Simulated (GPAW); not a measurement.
**1T-TiSSe monolayer: simulated STM images**

Wanted: filled- and empty-state images of 1T-TiSSe monolayer, with its work function.

Program: GPAW 26.7.0. Level of theory: GPAW, PAW setups; layer in a repeated cell with vacuum, relaxation of atoms and in-plane cell, in the first sound run; inputs show where later runs differ. Results are calculated unless marked as measured.

## Step 1: Starting point

The cell holds 3 atoms: 1 Se, 1 Ti and 1 S. Cell: a = 3.475 Å, b = 3.475 Å, c = 19.255 Å, α = 90.0°, β = 90.0°, γ = 120.0°. Vacuum lies along c.

Structure file:

```
Se Ti S
1.0
     3.47500    0.00000    0.00000
    -1.73750    3.00944    0.00000
     0.00000    0.00000   19.25480
Se Ti S
1 1 1
Direct
  0.66667 0.33333 0.41548
  0.00000 0.00000 0.50619
  0.33333 0.66667 0.58452
```

## Step 2: Relaxing the atoms

The atoms are relaxed first, since the surface dipole, and with it the work function, follows the positions of the outer layers.

Contents of run.py:

```python
import json
import numpy as np
from ase import Atoms
from ase.filters import FrechetCellFilter
from ase.optimize import BFGS
from gpaw import GPAW, PW

slab = Atoms(
    ['Se', 'Ti', 'S'],
    positions=[
        [1.73750, 1.00315, 8.00000],
        [0.00000, 0.00000, 9.74654],
        [-0.00000, 2.00629, 11.25481]],
    cell=[[3.475, 0.0, 0.0], [-1.7375, 3.00944, 0.0], [0.0, 0.0, 19.2548]],
    pbc=[True, True, True])

slab.calc = GPAW(mode=PW(600), xc='PBE', kpts={'size': (9, 9, 1), 'gamma': True},
                 occupations={'name': 'fermi-dirac', 'width': 0.05}, nbands='160%',
                 convergence={'density': 1e-05}, maxiter=200,
                 symmetry={'tolerance': 1e-3}, txt='slab.txt')
result = {}
# The in-plane cell is free; stress needs a cell that repeats along all three vectors
path = []
opt = BFGS(FrechetCellFilter(slab, mask=[1, 1, 0, 0, 0, 1]), maxstep=0.2)
opt.attach(lambda: path.append((slab.get_potential_energy(), slab.positions.tolist(), slab.get_forces().tolist())))
result['relaxed'] = bool(opt.run(fmax=0.02, steps=45))
result['path'] = path
result['cell'] = slab.cell.tolist()
print('in-plane lattice', slab.cell.cellpar().round(4)[[0, 1, 5]])
energy = slab.get_potential_energy()
fermi = slab.calc.get_fermi_level()
v = slab.calc.get_electrostatic_potential().mean((0, 1)) - fermi
n = slab.calc.get_pseudo_density().mean((0, 1))
L = slab.cell[2, 2]
z = np.arange(len(v)) * L / len(v)
low, high = slab.positions[:, 2].min(), slab.positions[:, 2].max()
below, above = np.interp([low - 5.8, high + 5.8], z, v)
slopes = [np.interp(x, z, np.gradient(v, z)) for x in (low - 5.8, high + 5.8)]
eps = np.array([[slab.calc.get_eigenvalues(k, s) for k in range(len(slab.calc.get_ibz_k_points()))]
                for s in range(slab.calc.get_number_of_spins())]) - fermi
top, bottom = eps[eps < 0].max(), eps[eps > 0].min()
dipole = slab.get_dipole_moment()[2]
print(f'energy {energy:.4f} eV, Fermi level {fermi:.4f} eV, dipole {dipole:.5f} e A')
print(f'potential 5.8 A off the faces, from the Fermi level: lower {below:.4f} eV, upper {above:.4f} eV')
print(f'slope of the potential there: lower {slopes[0]:.5f}, upper {slopes[1]:.5f} eV/A')
print(f'nearest levels on the mesh: {top:.4f} and {bottom:.4f} eV')
print('magnetic moment', round(slab.get_magnetic_moment(), 3))
result.update(energy=energy, fermi=fermi, dipole=dipole, below=below, above=above, slopes=slopes, edges=[top, bottom],
              z=z.tolist(), v=v.tolist(), n=n.tolist(), positions=slab.positions.tolist(),
              forces=slab.get_forces(apply_constraint=False).tolist(), moments=slab.get_magnetic_moments().tolist())
json.dump(result, open('result.json', 'w'))
```

Started as:

```
OMP_NUM_THREADS=1 OPENBLAS_NUM_THREADS=1 python run.py
```

The log of the run:

```text
Step          Energy          fmax
BFGS:    0      -17.695491        1.569515
BFGS:    1      -17.759394        1.310424
BFGS:    2      -17.884750        0.366784
BFGS:    3      -17.891732        0.205928
BFGS:    4      -17.894803        0.173796
BFGS:    5      -17.903220        0.184228
BFGS:    6      -17.904778        0.175713
BFGS:    7      -17.907000        0.080165
BFGS:    8      -17.907519        0.027077
BFGS:    9      -17.907571        0.003369
in-plane lattice [  3.4708   3.4708 120.    ]
energy -17.9047 eV, Fermi level -1.9163 eV, dipole -0.00569 e A
potential 5.8 A off the faces, from the Fermi level: lower 5.4483 eV, upper 5.4726 eV
slope of the potential there: lower -0.00519, upper -0.00519 eV/A
nearest levels on the mesh: -0.3083 and 0.0427 eV
magnetic moment 0.0
```

It took 2.8 min on 1 thread of Intel Xeon Platinum 8488C (Sapphire Rapids), shared host; peak memory 0.33 GiB.

Numbers from this step:

* dipole along the normal: -0.005695 e·Å
* levels nearest the Fermi level on the mesh: -0.3083, 0.04265 eV from the Fermi level

Table of electrostatic potential energy of an electron (without an applied field's), less the Fermi level, planar mean by z:

```
z (Å)  electrostatic potential energy of an electron (without an applied field's), less the Fermi level, planar mean (eV)
  0.0                                                                                                                5.46
  0.5                                                                                                                5.46
  1.0                                                                                                                5.46
  1.5                                                                                                                5.45
  2.0                                                                                                                5.45
  2.5                                                                                                                5.45
  3.0                                                                                                                5.44
  3.5                                                                                                                5.44
  4.0                                                                                                                5.44
  4.5                                                                                                                5.44
  5.0                                                                                                                5.43
  5.5                                                                                                                5.41
  6.0                                                                                                                5.35
  6.5                                                                                                                5.06
  7.0                                                                                                                3.77
  7.5                                                                                                               -1.74
  8.0                                                                                                               -16.1
  8.5                                                                                                               -10.2
  9.0                                                                                                               -3.97
  9.5                                                                                                               -11.1
 10.0                                                                                                               -11.9
 10.5                                                                                                               -6.49
 11.0                                                                                                               -15.0
 11.5                                                                                                               -5.73
 12.0                                                                                                                2.91
 12.5                                                                                                                4.97
 13.0                                                                                                                5.39
 13.5                                                                                                                5.47
 14.0                                                                                                                5.48
 14.5                                                                                                                5.48
 15.0                                                                                                                5.48
 15.5                                                                                                                5.48
 16.0                                                                                                                5.48
 16.5                                                                                                                5.47
 17.0                                                                                                                5.47
 17.5                                                                                                                5.47
 18.0                                                                                                                5.47
 18.5                                                                                                                5.46
 19.0                                                                                                                5.46
```

The pseudo valence density, planar mean by z:

z (Å), pseudo valence density, planar mean (e/Å³) and a bar from the least value:
```
     0.00       0.00 
     0.52       0.00 
     1.03       0.00 
     1.55       0.00 
     2.06       0.00 
     2.58       0.00 
     3.09       0.00 
     3.61       0.00 
     4.13       0.00 
     4.64       0.00 
     5.16       0.00 
     5.67       0.00 
     6.19       0.01 
     6.70       0.03 #
     7.22       0.15 ####
     7.74       0.35 #########
     8.25       0.25 ######
     8.77       0.37 #########
     9.28       0.55 ##############
     9.80       1.18 ##############################
    10.32       0.55 ##############
    10.83       0.43 ###########
    11.35       0.36 #########
    11.86       0.19 #####
    12.38       0.04 #
    12.89       0.01 
    13.41       0.00 
    13.93       0.00 
    14.44       0.00 
    14.96       0.00 
    15.47       0.00 
    15.99       0.00 
    16.50       0.00 
    17.02       0.00 
    17.54       0.00 
    18.05       0.00 
    18.57       0.00 
    19.08       0.00
```

The relaxation lowered the energy of the cell by 0.215 eV (energies extrapolated to zero smearing; the optimiser's log prints free energies). The largest force left on a free atom is 0.0034 eV/Å.

(Continued in part 2 of 2.)

[Logs are printed without paths, hosts, clocks, repeated set-up lines and the standing remarks that a program may print on its own settings, such as how far it seeks lower states.]

[Hosts, paths, dates, database ids (printed as entryN), source tags and the programs' standing remarks are cut or masked in the printed files.]
